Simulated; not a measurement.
**Barriers and T(E) in SiC/AlN/Hf**

Wanted: barrier heights, local density of states and T(E) for SiC/AlN/Hf. The semiconductor is SiC zinc blende(111), undoped, with its far face capped by hydrogen, and the metal is Hf hcp(0001), with AlN wurtzite(0001) between them (whole bilayers). After relaxation the nearest pair at the metal is Hf–Al at 3.08 Å, at a slant. The common net has a side of 3.13 Å, which strains the semiconductor by +1.1 %, the layer between by +0.0 % and the metal by -2.2 %, against typed lattice constants near PBE's. The first steps treat the bulk crystals alone.

Main program and level: unnamed code; PBE DFT, plane waves, PAW files, in the first sound run; inputs show where later runs differ.

Most raw output is cut from this account.

## 1. Set-up

The structure is trigonal, space group R3m (No. 160). The conventional cell has a = 3.130 Å, b = 3.130 Å, c = 7.530 Å, α = 90.00°, β = 90.00°, γ = 120.00°. Nearest to Si lie 4 C at 1.88 to 1.91 Å. Nearest to C lie 4 Si at 1.88 to 1.91 Å. Farther neighbours are not listed.

As a file:

```cif
data_structure
_symmetry_space_group_name_H-M 'R3m:H'
_symmetry_Int_Tables_number 160
_cell_length_a 3.1300
_cell_length_b 3.1300
_cell_length_c 7.5300
_cell_angle_alpha 90.000
_cell_angle_beta 90.000
_cell_angle_gamma 120.000
_cell_volume 63.89
loop_
_atom_site_label
_atom_site_type_symbol
_atom_site_symmetry_multiplicity
_atom_site_Wyckoff_symbol
_atom_site_fract_x
_atom_site_fract_y
_atom_site_fract_z
_atom_site_occupancy
Si1 Si 3 a 0.00000 0.00000 0.00000 1
C1 C 3 a 0.33333 0.66667 0.41667 1
```

## 2. The strained electrode, 6 atoms, electrode SiC zinc blende(111)

The electrode is held to the junction's net and relaxed along the normal; its spacing is used for the ideal lead layers.

Input file input.yaml:

```yaml
crystal:
  lattice:
    - [3.13, 0.0, 0.0]
    - [-1.565, 2.7106595138, 0.0]
    - [0.0, 0.0, 7.5300182867]
  atoms:
    - { symbol: Si, position: [0.0, 0.0, 0.0] }
    - { symbol: C, position: [0.0, 0.0, 0.25] }
    - { symbol: Si, position: [0.3333333333, 0.6666666667, 0.3333333333] }
    - { symbol: C, position: [0.3333333333, 0.6666666667, 0.5833333333] }
    - { symbol: Si, position: [0.6666666667, 0.3333333333, 0.6666666667] }
    - { symbol: C, position: [0.6666666667, 0.3333333333, 0.9166666667] }
kpoints:
  mp_grid: { grid: [12, 12, 4] }
scf:
  occupations: { method: fermi_dirac, width: 0.1 }
  max_iter: 150
hamiltonian:
  xc: pbe
relax:
  f_tol: 0.01
  max_steps: 40
  cell: { fix: [a, b, angles] }
```

Run with:

```
dft run input.yaml --threads 4 --pin off --max-ram 10240MiB --backend cpu --events-out ev --progress --plain --runs-dir out
```

The job ended after 11 s (4 threads of Arm Neoverse V1, shared host; peak memory 0.43 GiB; 40 s of CPU time).

Step by step:

```tsv
step	energy less that of the first step (eV)	largest force component (eV/Å)	pressure (GPa)	volume (Å³)
1	0.0000	0.1587	-2.77	63.89
2	-0.0028	0.1291	-3.54	64.12
3	-0.0041	0.0450	-3.93	64.23
4	-0.0042	0.0035	-3.92	64.23
5*	-0.0049	0.0035	-3.91	64.23
```

Relaxation steps marked * repeat the geometry before them on a plane-wave basis chosen anew for their cell, so energy and pressure can jump there.

Forces are held to the 18 operations that the run works with; a distortion that breaks them can't arise in this run.

```tsv
conventional cell, symmetrised	before	after	change
a (Å)	3.130	3.130	-0.0 %
b (Å)	3.130	3.130	-0.0 %
c (Å)	7.530	7.570	+0.5 %
volume (Å³/atom)	10.65	10.70	+0.5 %
```

The relaxed structure:

```xyz
6
Lattice="3.1300 0.0000 0.0000 -1.5650 2.7107 0.0000 0.0000 0.0000 7.5704" Properties=species:S:1:pos:R:3 pbc="T T T"
Si    0.0000    0.0000   -0.0027
C     0.0000    0.0000    1.8953
Si    0.0000    1.8071    2.5207
C     0.0000    1.8071    4.4188
Si    1.5650    0.9036    5.0442
C     1.5650    0.9036    6.9422
```

This step gave:

| Item | Value |
| --- | --- |
| free energy | -2661.4557 eV |
| Fermi energy | 9.846 eV |
| pressure | -3.908 GPa |

The relaxation ends with a largest force component of 0.0035 eV/Å.

## 3. Layer spacing of the electrode, 2 atoms, electrode Hf hcp(0001)

System of this step: Hf. It takes space group P6_3/mmc (No. 194, hexagonal). Conventional cell: a = 3.130 Å, b = 3.130 Å, c = 5.127 Å, α = 90.00°, β = 90.00°, γ = 120.00°. Hf has 12 Hf at 3.13 to 3.14 Å nearest.

input.yaml, the sections that differ from step 2:

```yaml
crystal:
  lattice:
    - [3.13, 0.0, 0.0]
    - [-1.565, 2.7106595138, 0.0]
    - [0.0, 0.0, 5.127328125]
  atoms:
    - { symbol: Hf, position: [0.0, 0.0, 0.0] }
    - { symbol: Hf, position: [0.3333333333, 0.6666666667, 0.5] }
kpoints:
  mp_grid: { grid: [12, 12, 6] }
# scf, hamiltonian, relax: as in step 2
```

Run time: 5.5 s. Hardware: 4 threads; peak memory 0.4 GiB.

Step by step:

```tsv
step	energy less that of the first step (eV)	largest force component (eV/Å)	pressure (GPa)	volume (Å³)
1	0.0000	0.0000	4.04	43.50
2	-0.0001	0.0000	2.75	43.98
3	-0.0009	0.0000	3.32	43.76
4*	-0.0010	0.0000	3.32	43.76
```

Relaxation steps marked * repeat the geometry before them on a plane-wave basis chosen anew for their cell, so energy and pressure can jump there.

The run keeps the 24 symmetry operations that it works with, so distortions that break them were not tested.

```tsv
conventional cell, symmetrised	before	after	change
a (Å)	3.130	3.130	-0.0 %
b (Å)	3.130	3.130	-0.0 %
c (Å)	5.127	5.158	+0.6 %
volume (Å³/atom)	21.75	21.88	+0.6 %
```

The relaxed structure:

```xyz
2
Lattice="3.1300 0.0000 0.0000 -1.5650 2.7107 0.0000 0.0000 0.0000 5.1582" Properties=species:S:1:pos:R:3 pbc="T T T"
Hf    0.0000    0.0000    0.0000
Hf    0.0000    1.8071    2.5791
```

Numbers from this step:

| Property | Result |
| --- | --- |
| free energy | -31442.7190 eV |
| Fermi energy | 20.36 eV |
| pressure | 3.325 GPa |

The cell grew by 0.6 % in volume.

## 4. Relaxing the interfaces

System of this step: SiC/AlN/Hf. The cell holds 20 atoms: 3 C, 3 Si, 4 N, 4 Al, 5 Hf and 1 H. Cell: a = 3.130 Å, b = 3.130 Å, c = 44.302 Å, α = 90.0°, β = 90.0°, γ = 120.0°. Vacuum lies along c.

The bonds at the contact set its dipole, and with it the barrier heights, so the interface is relaxed first in a short slab. The dipole correction removes the field between the unlike outer faces.

Input file input.yaml:

```yaml
crystal:
  lattice:
    - [3.13, 0.0, 0.0]
    - [-1.565, 2.7106595138, 0.0]
    - [0.0, 0.0, 44.3016998109]
  atoms:
    - { symbol: C, position: [0.0, 0.0, 0.1805799785] }
    - { symbol: Si, position: [0.33333333, 0.66666667, 0.194744255] }
    - { symbol: C, position: [0.33333333, 0.66666667, 0.2372370844] }
    - { symbol: Si, position: [0.66666667, 0.33333333, 0.2514013608] }
    - { symbol: C, position: [0.66666667, 0.33333333, 0.2938941902] }
    - { symbol: Si, position: [0.0, 0.0, 0.3080584667] }
    - { symbol: "N", position: [0.0, 0.0, 0.3502690367] }
    - { symbol: Al, position: [0.33333333, 0.66666667, 0.3636400812] }
    - { symbol: "N", position: [0.33333333, 0.66666667, 0.4069260049] }
    - { symbol: Al, position: [0.0, 0.0, 0.4202970494] }
    - { symbol: "N", position: [0.0, 0.0, 0.4635829732] }
    - { symbol: Al, position: [0.33333333, 0.66666667, 0.4769540177] }
    - { symbol: "N", position: [0.33333333, 0.66666667, 0.5202399414] }
    - { symbol: Al, position: [0.0, 0.0, 0.5336109859] }
    - { symbol: Hf, position: [0.33333333, 0.66666667, 0.5879468208] }
    - { symbol: Hf, position: [0.0, 0.0, 0.645815121] }
    - { symbol: Hf, position: [0.33333333, 0.66666667, 0.7036834212] }
    - { symbol: Hf, position: [0.0, 0.0, 0.7615517213] }
    - { symbol: Hf, position: [0.33333333, 0.66666667, 0.8194200215] }
    - { symbol: H, position: [0.0, 0.0, 0.1557502315] }
kpoints:
  mp_grid: { grid: [8, 8, 1] }
scf:
  occupations: { method: fermi_dirac, width: 0.1 }
  max_iter: 150
hamiltonian:
  xc: pbe
efield:
  axis: 3
  dipole_correction: true
relax:
  f_tol: 0.04
  max_steps: 60
output:
  forces: true
```

Wall time 2.1 min (4 threads); peak memory 1.3 GiB; 8 min of CPU time.

This run has no spin polarisation although its electron count is odd.

Relaxation path:

```tsv
step	energy less that of the first step (eV)	largest force component (eV/Å)
1	0.0000	1.3037
2	-0.1244	0.8106
3	-0.2184	0.4360
4	-0.2276	0.4248
5	-0.2325	0.1046
6	-0.2328	0.0472
7	-0.2329	0.0071
```

Forces are held to the 6 operations that the run works with; a distortion that breaks them can't arise in this run.

The atoms that moved most (Å):

```tsv
atom	dx	dy	dz	length
Hf18	0.000	0.000	0.193	0.193
Hf15	0.000	0.000	0.139	0.139
Hf17	0.000	0.000	0.128	0.128
N7	0.000	0.000	-0.121	0.121
N9	0.000	0.000	-0.099	0.099
Hf16	0.000	0.000	0.080	0.080
N11	0.000	0.000	-0.073	0.073
Si6	0.000	0.000	-0.068	0.068
```

Final coordinates:

```cif
data_structure
_symmetry_space_group_name_H-M 'P 1'
_symmetry_Int_Tables_number 1
_cell_length_a 3.1300
_cell_length_b 3.1300
_cell_length_c 44.3017
_cell_angle_alpha 90.000
_cell_angle_beta 90.000
_cell_angle_gamma 120.000
_cell_volume 375.87
loop_
_atom_site_label
_atom_site_type_symbol
_atom_site_fract_x
_atom_site_fract_y
_atom_site_fract_z
_atom_site_occupancy
C1 C 0.00000 0.00000 0.18048 1
Si2 Si 0.33333 0.66667 0.19372 1
C3 C 0.33333 0.66667 0.23662 1
Si4 Si 0.66667 0.33333 0.25035 1
C5 C 0.66667 0.33333 0.29358 1
Si6 Si 0.00000 0.00000 0.30652 1
N7 N 0.00000 0.00000 0.34754 1
Al8 Al 0.33333 0.66667 0.36244 1
N9 N 0.33333 0.66667 0.40469 1
Al10 Al 0.00000 0.00000 0.41966 1
N11 N 0.00000 0.00000 0.46193 1
Al12 Al 0.33333 0.66667 0.47686 1
N13 N 0.33333 0.66667 0.51914 1
Al14 Al 0.00000 0.00000 0.53474 1
Hf15 Hf 0.33333 0.66667 0.59109 1
Hf16 Hf 0.00000 0.00000 0.64761 1
Hf17 Hf 0.33333 0.66667 0.70656 1
Hf18 Hf 0.00000 0.00000 0.76590 1
Hf19 Hf 0.33333 0.66667 0.82068 1
H20 H 0.00000 0.00000 0.15550 1
```

This step gave:

| Item | Value |
| --- | --- |
| free energy | -84979.6465 eV |
| Fermi energy | 9.187 eV |

The largest force component on a free atom ends at 0.0071 eV/Å. At one or more of this run's solves the program warned of density in the dipole ramp over its bound, where dipole, forces and levels can be off.

## 5. The contact's transmission, atomic planes in the barrier 4, gap between the electrodes 7.54 Å

This step: PBE DFT, plane waves, PAW files; ballistic transmission by layer matching between semi-infinite leads.

System of this step: SiC/AlN/Hf. The cell holds 31 atoms: 7 C, 7 Si, 2 N, 2 Al, 12 Hf and 1 H. Its edges and angles: a = 3.130 Å, b = 3.130 Å, c = 66.696 Å, α = 90.0°, β = 90.0°, γ = 120.0°. Regions: left electrode, 14 atoms (7 C and 7 Si); barrier, 4 atoms (2 N and 2 Al); right electrode, 12 atoms (12 Hf). Vacuum lies along c.

The semiconductor is one lead and the metal the other. The lead's open channels mark its band edges against the Fermi level.

Input file input.yaml:

```yaml
crystal:
  lattice:
    - [3.13, 0.0, 0.0]
    - [-1.565, 2.7106595138, 0.0]
    - [0.0, 0.0, 66.6955006005]
  atoms:
    - { symbol: C, position: [0.66666667, 0.33333333, 0.1214474729] }
    - { symbol: Si, position: [0.0, 0.0, 0.130824764] }
    - { symbol: C, position: [0.0, 0.0, 0.1592829569] }
    - { symbol: Si, position: [0.33333333, 0.66666667, 0.168660248] }
    - { symbol: C, position: [0.33333333, 0.66666667, 0.1971184409] }
    - { symbol: Si, position: [0.66666667, 0.33333333, 0.206495732] }
    - { symbol: C, position: [0.66666667, 0.33333333, 0.2349539248] }
    - { symbol: Si, position: [0.0, 0.0, 0.244331216] }
    - { symbol: C, position: [0.0, 0.0, 0.2727894088] }
    - { symbol: Si, position: [0.33333333, 0.66666667, 0.2821667] }
    - { symbol: C, position: [0.33333333, 0.66666667, 0.3106248928] }
    - { symbol: Si, position: [0.66666667, 0.33333333, 0.320002184] }
    - { symbol: C, position: [0.66666667, 0.33333333, 0.3487205249] }
    - { symbol: Si, position: [0.0, 0.0, 0.3573149093] }
    - { symbol: "N", position: [0.0, 0.0, 0.3845631] }
    - { symbol: Al, position: [0.33333333, 0.66666667, 0.3944580132] }
    - { symbol: "N", position: [0.33333333, 0.66666667, 0.4225256098] }
    - { symbol: Al, position: [0.0, 0.0, 0.4328847112] }
    - { symbol: Hf, position: [0.33333333, 0.66666667, 0.4703171404] }
    - { symbol: Hf, position: [0.0, 0.0, 0.5078600081] }
    - { symbol: Hf, position: [0.33333333, 0.66666667, 0.5470180146] }
    - { symbol: Hf, position: [0.0, 0.0, 0.5856877234] }
    - { symbol: Hf, position: [0.33333333, 0.66666667, 0.6243574322] }
    - { symbol: Hf, position: [0.0, 0.0, 0.663027141] }
    - { symbol: Hf, position: [0.33333333, 0.66666667, 0.7016968498] }
    - { symbol: Hf, position: [0.0, 0.0, 0.7403665586] }
    - { symbol: Hf, position: [0.33333333, 0.66666667, 0.7790362674] }
    - { symbol: Hf, position: [0.0, 0.0, 0.8177059762] }
    - { symbol: Hf, position: [0.33333333, 0.66666667, 0.856375685] }
    - { symbol: Hf, position: [0.0, 0.0, 0.8950453938] }
    - { symbol: H, position: [0.66666667, 0.33333333, 0.1049546062] }
kpoints:
  mp_grid: { grid: [12, 12, 1] }
scf:
  occupations: { method: fermi_dirac, width: 0.1 }
  max_iter: 150
hamiltonian:
  xc: pbe
efield:
  axis: 3
  dipole_correction: true
output:
  transmission:
    kmesh: [18, 18]
    e_range: [-2.5, 2.5]
    de: 0.05
    leads: [[5, 7], [24, 26]]
  dos: { projected: true, e_range: [-6, 5], de: 0.05 }
  write_potential: true
  write_density: true
  volumetric_format: npy
  elf: true
```

Wall time 5.8 min (4 threads); peak memory 4.4 GiB.

This step gave:

```yaml
free_energy: -196729.3214 eV
fermi_energy: 12.38 eV
level_to_which_the_leads_are_filled: 0 eV from the Fermi level
transmission_at_the_fermi_level_a_spin_zone_mean: 0
channels_of_the_lower_lead: 0.02778
channels_of_the_upper_lead: 0.6481
potential_step_in_the_lower_lead: 125.5 meV
potential_step_in_the_upper_lead: 7.4 meV
```

One spin. Transmission, zone mean against energy, zero at the Fermi level:

energy (eV), transmission, zone mean and a bar:
```
   -2.400      0.004 #
   -2.200      0.001 
   -2.000      0.000 
   -1.800      0.000 
   -1.600      0.000 
   -1.400      0.000 
   -1.200      0.000 
   -1.000      0.000 
   -0.800      0.000 
   -0.600      0.000 
   -0.400      0.000 
   -0.200      0.000 
    0.000      0.000 
    0.200      0.000 
    0.400      0.000 
    0.600      0.005 #
    0.800      0.038 ########
    1.000      0.032 #######
    1.200      0.006 #
    1.350      0.021 ####
    1.400      0.008 ##
    1.600      0.009 ##
    1.800      0.026 ######
    2.000      0.088 ###################
    2.100      0.139 ##############################
    2.200      0.115 #########################
    2.400      0.092 ####################
```

One spin. The open channels, zone mean by energy, zero at the Fermi level:

```tsv
energy (eV)	lower lead	upper lead
-2.400	0.843	0.667
-2.200	0.620	0.602
-2.000	0.435	0.552
-1.800	0.269	0.478
-1.600	0.120	0.515
-1.400	0	0.756
-1.200	0	1.05
-1.000	0	1.34
-0.800	0	1.31
-0.600	0	0.917
-0.400	0	0.426
-0.200	0	0.537
0.000	0.0278	0.648
0.200	0.0648	0.944
0.400	0.120	1.27
0.600	0.176	1.32
0.800	0.213	1.33
1.000	0.306	1.10
1.200	0.343	0.716
1.400	0.398	0.821
1.600	0.491	0.812
1.800	0.528	0.997
2.000	0.602	1.15
2.200	0.713	1.11
2.400	0.824	1.11
```

Projected DOS an atom over height of the atomic layer and energy from the Fermi level. Layers: H C Si C Si C Si C Si C Si C Si C Si N Al N Al Hf Hf Hf Hf Hf Hf Hf Hf Hf Hf Hf Hf; projections on atoms miss part of the total, and the computed bands can run out at the top of the range; a column is the mean of 2 neighbouring layers, the last of those left over.

Values in states/eV, 22 rows by 16 columns, each cell a mean:
```
0.11 0.19 0.12 0.10 0.10 0.10 0.12 0.12 0.13 0.46 0.47 0.37 0.35 0.33 0.44 0.30
0.11 0.13 0.10 0.11 0.11 0.13 0.12 0.11 0.11 0.35 0.49 0.44 0.46 0.45 0.39 0.48
0.20 0.36 0.34 0.33 0.31 0.30 0.37 0.33 0.29 0.46 0.48 0.56 0.51 0.57 0.57 1.06
0.17 0.28 0.36 0.39 0.38 0.34 0.34 0.35 0.33 0.57 0.66 0.62 0.65 0.63 0.71 1.26
0.15 0.15 0.13 0.15 0.17 0.21 0.26 0.25 0.29 0.51 0.67 0.66 0.66 0.65 0.72 1.17
0.10 0.16 0.18 0.16 0.17 0.19 0.25 0.30 0.28 0.75 0.86 0.70 0.70 0.70 0.83 1.08
0.03 0.09 0.13 0.12 0.13 0.15 0.14 0.17 0.13 0.63 1.21 1.17 1.17 1.16 1.16 0.87
0.01 0.05 0.08 0.08 0.09 0.10 0.11 0.13 0.06 0.48 1.07 1.20 1.20 1.23 1.17 1.03
0.01 0.03 0.05 0.06 0.05 0.06 0.08 0.09 0.06 0.84 1.55 1.53 1.51 1.48 1.46 1.74
0.00 0.01 0.01 0.02 0.03 0.04 0.06 0.06 0.04 0.50 1.13 1.30 1.32 1.36 1.13 1.87
0.00 0.00 0.00 0.00 0.01 0.02 0.02 0.02 0.03 0.41 0.63 0.60 0.59 0.61 0.75 1.78
0.00 0.00 0.00 0.00 0.00 0.00 0.00 0.01 0.11 0.87 1.49 1.46 1.47 1.42 1.38 1.18
0.01 0.01 0.00 0.00 0.00 0.00 0.00 0.01 0.08 0.62 1.13 1.08 1.10 1.11 1.17 1.33
0.18 0.13 0.13 0.12 0.07 0.03 0.01 0.01 0.08 0.71 0.78 0.78 0.76 0.76 0.66 0.56
0.25 0.30 0.35 0.35 0.29 0.17 0.05 0.01 0.06 0.40 0.78 0.89 0.89 0.90 0.89 0.67
0.35 0.54 0.57 0.53 0.49 0.40 0.19 0.06 0.26 0.47 0.81 0.74 0.74 0.73 0.79 0.74
0.35 0.59 0.53 0.47 0.55 0.56 0.43 0.18 0.58 0.32 0.72 0.71 0.69 0.71 0.73 0.51
0.30 0.65 0.47 0.58 0.52 0.59 0.61 0.30 0.60 0.25 0.51 0.57 0.56 0.57 0.52 0.33
0.35 0.60 0.52 0.54 0.53 0.50 0.57 0.52 0.54 0.20 0.23 0.25 0.26 0.26 0.23 0.26
0.31 0.47 0.55 0.51 0.56 0.54 0.58 0.78 0.74 0.24 0.24 0.25 0.25 0.25 0.24 0.20
0.37 0.37 0.43 0.39 0.41 0.49 0.48 0.68 0.58 0.19 0.14 0.13 0.14 0.13 0.13 0.13
0.40 0.31 0.33 0.36 0.38 0.35 0.45 0.67 0.34 0.15 0.13 0.14 0.13 0.14 0.13 0.10
```
Columns: height of the atomic layer (Å) from 7.55 to 59.7 (not evenly spaced); rows upwards: energy from the Fermi level (eV) from -6 to 5.

Valence density in the ca plane at fractional y = 0.000, with atoms of Si and C and N and Al and Hf within 0.2 Å of it. It is the smooth field of the valence electrons, not physical close to the nuclei.

Values in e/Å³, 5 rows by 16 columns, each cell a mean:
```
 1  0  0  0  0  0  0  2  1  0  0  0  0  0  0  7
 0  0  0  0  0  0  0  0  0  0  0  0  0  0  0  1
 0  0  0  1  0  0  0  0  0  0  0  0  0  1  0  0
 1  0  0  0  0  0  0  1  0  0  0  0  0  0  0  1
 2  0  0  0  0  0  0  3  1  0  0  0  0  0  0 11
```
Columns run along c (16.0 Å, from fractional 0.27 to 0.51 of the cell), rows up along a (3.1 Å). Atoms in or near the plane, at fractional coordinates: C at (0.27, 0.00), Si at (0.36, 0.00), N at (0.38, 0.00), Al at (0.43, 0.00), Hf at (0.51, 0.00).

ELF in the ca plane at fractional y = 0.000, with atoms of Si and C and N and Al and Hf within 0.2 Å of it. It is the smooth field of the valence electrons, not physical close to the nuclei.

Values, 5 rows by 16 columns, each cell a mean:
```
0.59 0.61 0.61 0.08 0.18 0.11 0.37 0.31 0.73 0.69 0.25 0.21 0.09 0.77 0.46 0.50
0.33 0.59 0.56 0.35 0.71 0.33 0.58 0.59 0.35 0.63 0.24 0.59 0.43 0.41 0.20 0.20
0.19 0.33 0.39 0.53 0.88 0.43 0.57 0.54 0.12 0.26 0.26 0.66 0.45 0.24 0.26 0.21
0.42 0.69 0.62 0.24 0.55 0.25 0.56 0.54 0.50 0.75 0.23 0.50 0.35 0.54 0.22 0.25
0.64 0.48 0.57 0.05 0.09 0.08 0.27 0.28 0.75 0.56 0.25 0.12 0.06 0.81 0.57 0.60
```
Columns run along c (16.0 Å, from fractional 0.25 to 0.49 of the cell), rows up along a (3.1 Å). Atoms in or near the plane, at fractional coordinates: C at (0.27, 0.00), Si at (0.36, 0.00), N at (0.38, 0.00), Al at (0.43, 0.00).

Electrostatic potential energy in the ca plane at fractional y = 0.000, with atoms of Si and C and N and Al and Hf within 0.2 Å of it. With pseudopotentials it is smooth inside the atoms' cores, unlike the true potential.

Ten even steps from '0' (-37 eV) to '9' (14 eV), each cell a mean:
```
99840005610289998678679999999962122589999999
99974358976899999766689999899985325799998999
99998889999888999988999987789998778999877899
99999999998778999999999976578999999999765789
99999999998778999999999986678999889999866789
99987678998889999877799998889987557899988899
99861026842589998666679999999973113699999999
99830004500179998688769999999852221589999999
```
Columns run along c (16.0 Å, from fractional 0.33 to 0.57 of the cell; values clipped at the 3rd and 97th percentile), rows up along a (3.1 Å). Atoms in or near the plane, at fractional coordinates: Si at (0.36, 0.00), N at (0.38, 0.00), Al at (0.43, 0.00), Hf at (0.51, 0.00).

The semiconductor's channels close between -1.50 and -0.15 eV. In the worse lead the potential repeats within 126 meV, which the program flags as too much for a lead, so a field runs through the lead, as a polar stacking gives, or the lead is short. At one or more of this run's solves the program warned of density in the dipole ramp over its bound, where dipole, forces and levels can be off.

[end of part 1 of 2]

[Logs are printed without paths, hosts, clocks, repeated set-up lines and the standing remarks that a program may print on its own settings, such as how far it seeks lower states.]

[Hosts, paths, dates, database ids (printed as entryN), source tags and the programs' standing remarks are cut or masked in the printed files.]
